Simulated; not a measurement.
**GaN (honeycomb monolayer): band edges against the vacuum level**

How far do hybrids and GW move each band edge of GaN (honeycomb monolayer) on an absolute scale?

Calculated with an electronic-structure code; density functionals and G0W0, plane waves, PAW, Coulomb interaction cut off across the vacuum.

## Step 1: Starting point

The cell holds 2 atoms: 1 Ga and 1 N. Cell: a = 3.179 Å, b = 3.179 Å, c = 23.200 Å, α = 90.0°, β = 90.0°, γ = 120.0°. Vacuum lies along c.

The structure was relaxed with PBEsol-D3(BJ). The runs that relaxed it are not among those shown. The Coulomb interaction is cut off across the vacuum.

## Step 2: PBEsol, 9×9×1 mesh

The cheap functional maps the bands first; the places of the edges decide which points the dearer methods must see.

This step: DFT, PBEsol, plane waves, PAW; PAW set soft_1.

The input, input.yaml:

```yaml
crystal:
  lattice:
    - [3.1787519589, 0.0, 0.0]
    - [-1.5893759795, 2.7528799488, 0.0]
    - [0.0, 0.0, 23.2]
  atoms:
    - { symbol: Ga, position: [0.3333333333, 0.6666666667, 0.5] }
    - { symbol: "N", position: [0.6666666667, 0.3333333333, 0.5] }
  periodic: [true, true, false]
kpoints:
  mp_grid: { grid: [9, 9, 1] }
  band_path:
    path:
      - [0, 0, 0]
      - [0.5, 0, 0]
      - [0.3333333333333, 0.3333333333333, 0]
      - [0, 0, 0]
    npoints: 10
hamiltonian:
  xc: pbesol
  pseudopotentials: { kind: paw, paw: { folder: soft_1 }, xc_functional: pbe }
scf:
  occupations: { method: fermi_dirac, width: 0.02 }
  n_extra_bands: 4
output:
  eigenvalues: true
  write_density: true
  write_potential: true
  elf: true
  volumetric_format: npy
```

Launch:

```
dft run input.yaml --threads 8 --pin off --max-ram 17510MiB --backend cpu --events-out ev --progress --plain --runs-dir out
```

Numbers of over 12 decimals in the logs are rounded to 6 here.

The log of the run:

```text
scf.n_extra_bands = 4 over 9 filled bands (N_el = 18.0): the run solves 13 bands
Engine: dft, aarch64-unknown-linux-gnu
Pseudopotentials: kind: paw
Pseudopotential: Ga, paw, valence charge 13, recommended cutoff 420 eV (normal), soft_1/Ga.paw
Pseudopotential: N, paw, valence charge 5, recommended cutoff 420 eV (normal), soft_1/N.paw
Functional definition: PBEsol
  exchange = pbesol_x
  correlation = pbesol_c
Crystal: 2 atoms, lattice volume = 203.017 Å³
Basis set: ecut = 420 eV, 3989 PW (Γ)
Bands: 13, of which v1, the nominal top of the filled ones, is band 9 counted from 1 (8 counted from 0)
Symmetry: 12 space group operations
Space group: P-6m2 (ITA 187), of the structure as read, at distance tolerance 5.9e-5 Å
k-points: 12 of 81 (time reversal used)
Non-local potential: Ga, projectors of the file, l = 0: 2, l = 1: 2, l = 2: 3, l = 3: 1
Non-local potential: N, projectors of the file, l = 0: 2, l = 1: 2, l = 2: 1
PAW form: soft (Blöchl's): semilocal exchange-correlation on the pseudo side does not see the compensation charge
PAW frozen core: Ga, regenerated for the run's functional, and the local potential with it (the file was generated under x = pbe(κ = 0.804, μ = 0.219515), c = pbe(β = 0.066725))
PAW frozen core: N, regenerated for the run's functional, and the local potential with it (the file was generated under x = pbe(κ = 0.804, μ = 0.219515), c = pbe(β = 0.066725))
PAW one-centre angular grid: Ga, 590 points (default); XC on 64 Gauss nodes
PAW one-centre angular grid: N, 110 points (default); XC on 64 Gauss nodes
Initial density: superposition of atomic densities (neutral atoms: chi_scale 0, normalization atom)
Initial wavefunctions: pseudopotential atomic-orbital guess
Functional: x = pbesol(κ = 0.804, μ = 0.123457), c = pbesol(β = 0.046)
SCF iter   1: F=—  HF=-4124.590751 eV  |F-HF|=—  |Δ(HF+E_count)|=         —  Δρ=5.95e-2  dr2=9.37e0  ethr=3.10e-3  ⟨swp⟩=8.6  Hψ=1300  notcnv=0
preconditioner: auto → none  [insulator: Δε(μ)=4.419 eV  Ē_g=17.059 eV  σ=0.020 eV  W_gap=1.00  n_scr=12 (ndim 8)  ℏωp=11.1 eV  f_vac=0.785  D(μ)=0.00/eV (n_scr^D=0)  ε∞_Penn≈1.4]
SCF iter   2: F=—  HF=-4122.863819 eV  |F-HF|=—  |Δ(HF+E_count)|=    1.73e0  Δρ=4.50e-2  dr2=3.49e0  ethr=3.10e-3  ⟨swp⟩=4.0  Hψ=525  notcnv=0
SCF iter   3: F=—  HF=-4121.976904 eV  |F-HF|=—  |Δ(HF+E_count)|=   8.87e-1  Δρ=9.50e-3  dr2=1.07e-1  ethr=3.10e-3  ⟨swp⟩=2.9  Hψ=455  notcnv=0
SCF iter   4: F=—  HF=-4121.974026 eV  |F-HF|=—  |Δ(HF+E_count)|=   2.88e-3  Δρ=3.47e-3  dr2=1.93e-2  ethr=5.95e-4  ⟨swp⟩=4.3  Hψ=398  notcnv=0
SCF iter   5: F=—  HF=-4121.962522 eV  |F-HF|=—  |Δ(HF+E_count)|=   1.15e-2  Δρ=1.14e-3  dr2=3.47e-3  ethr=1.07e-4  ⟨swp⟩=3.3  Hψ=427  notcnv=0
SCF iter   6: F=—  HF=-4121.961451 eV  |F-HF|=—  |Δ(HF+E_count)|=   1.07e-3  Δρ=4.47e-4  dr2=3.70e-4  ethr=1.93e-5  ⟨swp⟩=3.2  Hψ=274  notcnv=0
SCF iter   7: F=—  HF=-4121.961375 eV  |F-HF|=—  |Δ(HF+E_count)|=   7.60e-5  Δρ=7.99e-5  dr2=1.35e-5  ethr=2.06e-6  ⟨swp⟩=2.9  Hψ=331  notcnv=0
SCF iter   8: F=—  HF=-4121.961359 eV  |F-HF|=—  |Δ(HF+E_count)|=   1.57e-5  Δρ=1.28e-5  dr2=2.50e-7  ethr=7.50e-8  ⟨swp⟩=3.4  Hψ=341  notcnv=0
SCF iter   9: F=-4121.961359 eV  HF=-4121.961359 eV  |F-HF|=1.39e-8  |Δ(HF+E_count)|=   8.12e-8  Δρ=2.55e-6  dr2=9.81e-9  ethr=5.56e-10  ⟨swp⟩=6.7  Hψ=873  notcnv=0
SCF 1 converged in 9 iterations: F = -4121.961359 eV  dr2 = 9.81e-9
[...]
NSCF: frozen V_eff on 31 k-points
WARN: The output density's exchange-correlation potential varies sharply where the density is thin. Do not read a vacuum level from v_tot or v_xc, or from such a field of the output density. On a cell that repeats whose density bears no net charge and no dipole along the vacuum's axis use v_es (v_loc + v_h of the components); under efield.dipole_correction with no amplitude use v_es + v_field, which holds any externa [...]
SCF converged after 9 iterations
Free energy (F): -4121.961359 eV
Harris-Foulkes:  -4121.961359 eV  (|F-HF|=1.39e-8)
Internal energy: -4121.961359 eV  (E = F + TS)
E sigma→0 (E₀):  -4121.961359 eV
Fermi energy:    -4.206346 eV
--- Per-component energies (eV) ---
  E_band       = -270.907151
  E_kinetic    = 238.879631
  E_local      = -19141.703546  (includes V_loc(G=0)·N_el)
  E_nonlocal   = -54.953807
  E_hartree    = 9624.014114
  E_xc         = -120.341810
  E_vxc        = -129.189359  (∫ρ·V_xc dr)
  E_paw        = -2077.967780  (= ΣΔE_a)
  E_vpaw       = -431.972039  (= ΣTr[D̂ρ^β])
  E_aug_tail   = 0.000615  (compensation charges beyond the density's cutoff)
  E_ewald      = 7409.220146
  E_core_change = 0.891078  (= ΣΔE_core)
  E_smearing   = -0.000000  (= −TS)
  E_closure    = -0.000000  (closes the sum)
  Σ components = -4121.961359   (vs F -4121.961359, Δ=0.00e0)
--- Band table (eV; the first three rows and the last of 12) ---
  k-point 0: bands = [... 5 lower, -17.7846, -8.0811, -5.6261, -5.6261, -3.0368, -0.4600 (-0.4647°), -0.0707, 0.6363]
  k-point 1: bands = [... 5 lower, -17.7211, -7.8796, -6.6348, -5.8847, -2.3399, -0.2922 (-0.2953°), 0.2345, 0.8314]
  k-point 2: bands = [... 5 lower, -17.5103, -8.4376, -7.3140, -6.4825, -1.3023, 0.0543 (0.0539°), 1.0131, 1.3815]
  k-point 11: bands = [... 5 lower, -16.1978, -11.0186, -9.7959, -5.3898, -0.2625, 2.2331, 3.5368, 4.0700]
  ° read free of the cell's end (the report's vacuum.weakly_bound_levels)
```

Run time: 1.5 s. Hardware: 8 threads of Arm Neoverse V1, shared host; peak memory 0.5 GiB; 9.3 s of CPU time.

The column dr2 measures how far the density is from self-consistency, as an energy; F and HF (Harris–Foulkes) agree once it is small.

Numbers from this step:

| Quantity | Value |
| --- | --- |
| filled bands | 9 |
| gap | 2.353 eV |
| valence top at | K |
| conduction bottom at | Γ |
| least direct gap | 2.589 eV |
| cell height | 23.2 Å |
| thickness between outer atoms | 0 Å |
| ionisation potential (top face) | 5.390 eV |
| electron affinity (top face) | 3.037 eV |

The gap is indirect, with the least direct gap 0.24 eV higher.

Table of planar mean of the electrostatic potential energy by height above the sheet's middle:

```
height above the sheet's middle (Å)  planar mean of the electrostatic potential energy (eV)
                               -4.0                                                 -4.3e-4
                               -3.5                                                -0.00175
                               -3.0                                                -0.00809
                               -2.5                                                 -0.0346
                               -2.0                                                  -0.148
                               -1.5                                                  -0.645
                               -1.0                                                   -2.89
                               -0.5                                                   -7.98
                                0.0                                                   -9.38
                                0.5                                                   -7.98
                                1.0                                                   -2.89
                                1.5                                                  -0.645
                                2.0                                                  -0.148
                                2.5                                                 -0.0346
                                3.0                                                -0.00809
                                3.5                                                -0.00175
                                4.0                                                 -4.3e-4
```

## Step 3: HSE06, 6×6×1 mesh

HSE06 mixes in a quarter of exact exchange at short range. Exchange couples all pairs of k points, which makes a full band path dear, so levels are read on the mesh and at chosen points.

This step: DFT, HSE06, plane waves, PAW; PAW set soft_1.

The input, input.yaml:

```yaml
crystal:
  lattice:
    - [3.1787519589, 0.0, 0.0]
    - [-1.5893759795, 2.7528799488, 0.0]
    - [0.0, 0.0, 23.2]
  atoms:
    - { symbol: Ga, position: [0.3333333333, 0.6666666667, 0.5] }
    - { symbol: "N", position: [0.6666666667, 0.3333333333, 0.5] }
  periodic: [true, true, false]
kpoints:
  mp_grid: { grid: [6, 6, 1] }
  band_path:
    path: [[0.0, 0.0, 0.0], [0.5, 0.0, 0.0], [0.3333333333, 0.3333333333, 0.0]]
    npoints: 1
hamiltonian:
  xc: hse06
  pseudopotentials: { kind: paw, paw: { folder: soft_1 } }
scf:
  occupations: { method: fixed }
  n_extra_bands: 4
output:
  eigenvalues: true
```

The log of the run:

```text
[...]
davidson cushion auto → on  (no smearing: the cushion is to keep the highest requested band from converging to the state above it; pin scf.eigensolver.cushion to override)
Crystal: 2 atoms, lattice volume = 203.017 Å³
Basis set: ecut = 420 eV, 3989 PW (Γ)
Bands: 13, of which v1, the nominal top of the filled ones, is band 9 counted from 1 (8 counted from 0)
[... 1 set-up line left out ...]
[...]
k-points: 7 of 36 (time reversal used)
[...]
iter 1 solved again at ethr=5.72e-2 eV; its pass at ethr=1.00e-1 eV (dr2=1.03e1 eV) is discarded
[...]
SCF iter   7: F=-4167.199976 eV  HF=-4167.199980 eV  |F-HF|=4.16e-6  |Δ(HF+E_count)|=   3.13e-4  Δρ=6.15e-5  dr2=7.98e-6  ethr=5.44e-6  ⟨swp⟩=3.9  Hψ=250  notcnv=0  defer=1
SCF 1 stopped early in 7 iterations: F = -4167.199976 eV  dr2 = 7.98e-6
[...]
NSCF: frozen V_eff on 3 k-points
hybrid SCF converged: 2 outer / 10 inner (+7 warm-up), last move |dexx| = 4.58e-7 eV, tail = 5.14e-8 eV
Stability not checked: this state was not tested for a lower state beside it, because the functional holds exact exchange (a hybrid, or Hartree-Fock), whose exchange loop this test does not read (fock_operator; see scf.lower_state_search)
Free energy (F): -4167.601817 eV
Frozen-core exchange: fock
[...]
Internal energy: -4167.601817 eV  (E = F + TS)
E sigma→0 (E₀):  -4167.601817 eV
Fermi energy:    -5.991466 eV
[...]
--- Band table (eV; the first three rows and the last of 7) ---
  k-point 0: bands = [... 5 lower, -20.1853, -8.8214, -6.1772, -6.1772, -2.4142, -0.3258, 0.0772, 0.7360]
  k-point 1: bands = [... 5 lower, -19.9823, -8.3454, -8.1220, -6.7384, -1.2754, 0.1016, 0.7503, 1.1962]
  k-point 2: bands = [... 5 lower, -19.3259, -11.0206, -7.7136, -7.1655, 0.2684, 0.5929, 2.2108, 2.4309]
  k-point 6: bands = [... 5 lower, -18.3701, -11.8128, -10.5644, -5.9915, 0.5153, 3.2977, 4.0483, 4.8342]
  the weakly bound empty levels are not read free of the cell's end (exact_exchange)
```

The job ended after 15 s (8 threads; peak memory 2.1 GiB; 97 s of CPU time).

This step gave:

- gap: 3.577 eV
- valence top at: K
- conduction bottom at: Γ
- least direct gap: 3.763 eV
- cell height: 23.2 Å
- thickness between outer atoms: 0 Å
- ionisation potential (top face): 5.991 eV
- electron affinity (top face): 2.414 eV
- exact-exchange fraction: 0.25

The gap stands +1.22 eV against PBEsol.

## Step 4: G0W0@PBEsol, 130 bands, 6×6×1 mesh

Now the one-shot GW correction: screening in the RPA, then the self-energy of the levels asked for. This step takes PAW set soft_1 files.

This step: G0W0 on PBEsol, plane waves, PAW; PAW set soft_1.

The input, input.yaml:

```yaml
crystal:
  lattice:
    - [3.1787519589, 0.0, 0.0]
    - [-1.5893759795, 2.7528799488, 0.0]
    - [0.0, 0.0, 23.2]
  atoms:
    - { symbol: Ga, position: [0.3333333333, 0.6666666667, 0.5] }
    - { symbol: "N", position: [0.6666666667, 0.3333333333, 0.5] }
  periodic: [true, true, false]
kpoints:
  mp_grid: { grid: [6, 6, 1] }
hamiltonian:
  xc: pbesol
  pseudopotentials: { kind: paw, paw: { folder: soft_1 }, xc_functional: pbe }
scf:
  occupations: { method: fixed }
gw:
  n_empty_bands: 121
  ecut_chi: 41
  qp_bands: [v2, c2]
  qp_kpoints: band_edges
  screening: { model: contour_deformation }
```

The log of the run:

```text
[...]
Crystal: 2 atoms, lattice volume = 203.017 Å³
Basis set: ecut = 420 eV, 3989 PW (Γ)
Bands: 13, of which v1, the nominal top of the filled ones, is band 9 counted from 1 (8 counted from 0)
[... 1 set-up line left out ...]
[...]
k-points: 7 of 36 (time reversal used)
[...]
5    11      1.0178    -8.4638    -3.5449   -13.4759  0.7744     2.5787     2.4850  root
     6     8     -9.7908   -20.2173     4.0038   -15.3927  0.7020   -10.6413   -10.6116  root
     6     9     -5.3850   -21.1702     3.2271   -17.1578  0.7456    -6.1879    -6.1703  root
     6    10     -0.2608    -5.3374    -3.3367    -9.9259  0.7947     1.0413     0.9910  root
     6    11      2.2373    -9.4475    -4.1862   -15.3048  0.7407     4.0776     3.9083  root ?
[key lines of the parts left out:]
SCF converged after 9 iterations
Free energy (F): -4121.957647 eV
Fermi energy:    -5.385014 eV
```

It took 8 s on 8 threads; peak memory 1.2 GiB; 54 s of CPU time.

Numbers from this step:

| Item | Value |
| --- | --- |
| bands summed | 130 |
| plane waves in the screening matrix | 127 |
| G0W0 gap on the mesh | 4.274 eV |
| k of the valence top | 0.3333, 0.3333, 0 |
| k of the conduction bottom | 0, 0, 0 |
| starting gap on the mesh | 2.351 eV |
| least direct G0W0 gap on the computed points | 4.467 eV |

The gap on the mesh goes from 2.35 eV to 4.27 eV, a correction of +1.92 eV. Between the two edge states, bare exchange in place of the xc potential would open the gap by 7.95 eV, and correlation takes back 6.02 eV.

## Step 5: G0W0@PBEsol, 308 bands, 6×6×1 mesh

Bands and screening cutoff are moved together, since each hides the error of the other.

input.yaml, as its differences from that of step 4:

```diff
@@ -16,5 +16,6 @@
   occupations: { method: fixed }
+  convergence: { dr2_threshold: 1.0e-10 }
 gw:
-  n_empty_bands: 121
-  ecut_chi: 41
+  n_empty_bands: 299
+  ecut_chi: 75.0
   qp_bands: [v2, c2]
```

The log of the run:

```text
[...]
Crystal: 2 atoms, lattice volume = 203.017 Å³
Basis set: ecut = 420 eV, 3989 PW (Γ)
Bands: 13, of which v1, the nominal top of the filled ones, is band 9 counted from 1 (8 counted from 0)
[... 1 set-up line left out ...]
[...]
k-points: 7 of 36 (time reversal used)
[...]
5    11      1.0178    -8.4638    -3.7140   -13.4760  0.7723     2.3785     2.3158  root
     6     8     -9.7909   -20.2172     3.7763   -15.3927  0.7035   -10.8893   -10.8391  root
     6     9     -5.3850   -21.1702     3.0440   -17.1578  0.7388    -6.3808    -6.3534  root
     6    10     -0.2609    -5.3374    -3.5377    -9.9259  0.7941     0.8222     0.7899  root
     6    11      2.2372    -9.4475    -4.4126   -15.3048  0.7358     3.7943     3.6818  root ?
[key lines of the parts left out:]
SCF converged after 10 iterations
Free energy (F): -4121.957647 eV
Fermi energy:    -5.385036 eV
```

The job ended after 35 s (8 threads; peak memory 2.9 GiB; 4.3 min of CPU time).

This step gave:

- bands summed: 308
- plane waves in the screening matrix: 297
- G0W0 gap on the mesh: 4.410 eV
- k of the valence top: 0.3333, 0.3333, 0
- k of the conduction bottom: 0, 0, 0
- starting gap on the mesh: 2.351 eV
- least direct G0W0 gap on the computed points: 4.646 eV

Against the run with 6×6×1 mesh, 121 empty bands, screening to 41 eV, PAW set soft_1 files, the gap moves by +0.14 eV.

## Step 6: Edges on one scale

Energies in eV below the vacuum level of the top face. Times are wall times on 8 threads of Arm Neoverse V1, shared host, good to a factor of about two.

```
                 level   mesh  ionisation potential  electron affinity  difference   time
                PBEsol  9×9×1                  5.39               3.04        2.35  1.5 s
                 HSE06  6×6×1                  5.99               2.41        3.58   15 s
G0W0@PBEsol, 130 bands  6×6×1                  6.17               1.90        4.27    8 s
G0W0@PBEsol, 308 bands  6×6×1                  6.35               1.94        4.41   35 s
```

## Step 7: What came out

- PBEsol: IP 5.39 eV, EA 3.04 eV
- HSE06: IP 5.99 eV, EA 2.41 eV
- G0W0@PBEsol, 308 bands (short of the band limit): IP 6.35 eV, EA 1.94 eV
- estimated G0W0 limit: IP 6.49 eV, EA 1.98 eV
- known limits: not at the basis limit; coarse mesh for a sheet; no spin-orbit coupling

What this shows: From 130 to 308 bands the ionisation potential grows by +0.18 eV while the gap changes by +0.14 eV. A line in one over the bands estimates limits of 6.49 eV and 1.98 eV. Against PBEsol, G0W0 at that limit moves the valence edge by −1.10 eV and the conduction edge by +1.06 eV. Absolute G0W0 levels, the valence edge above all, usually converge more slowly with bands than the gap, and all values hold for this one mesh. The mesh in the plane is coarse for a sheet; gap and any exciton binding can still move on denser ones. The many-body steps are scalar-relativistic: spin-orbit coupling is not in them.

[Paths, hosts, dates, memory and timing lines, banners, echoed tables and standing remarks are left out of the program output.]

[Logs are printed without paths, hosts, clocks, repeated set-up lines and the standing remarks that a program may print on its own settings, such as how far it seeks lower states.]

[Runs of the session that timed out or met a known fault of the program may be left out.]

[Cells called generated may have been cut or substituted from an entry of the Crystallography Open Database or the Materials Project.]

[Hosts, paths, dates, database ids (printed as entryN), source tags and the programs' standing remarks are cut or masked in the printed files.]
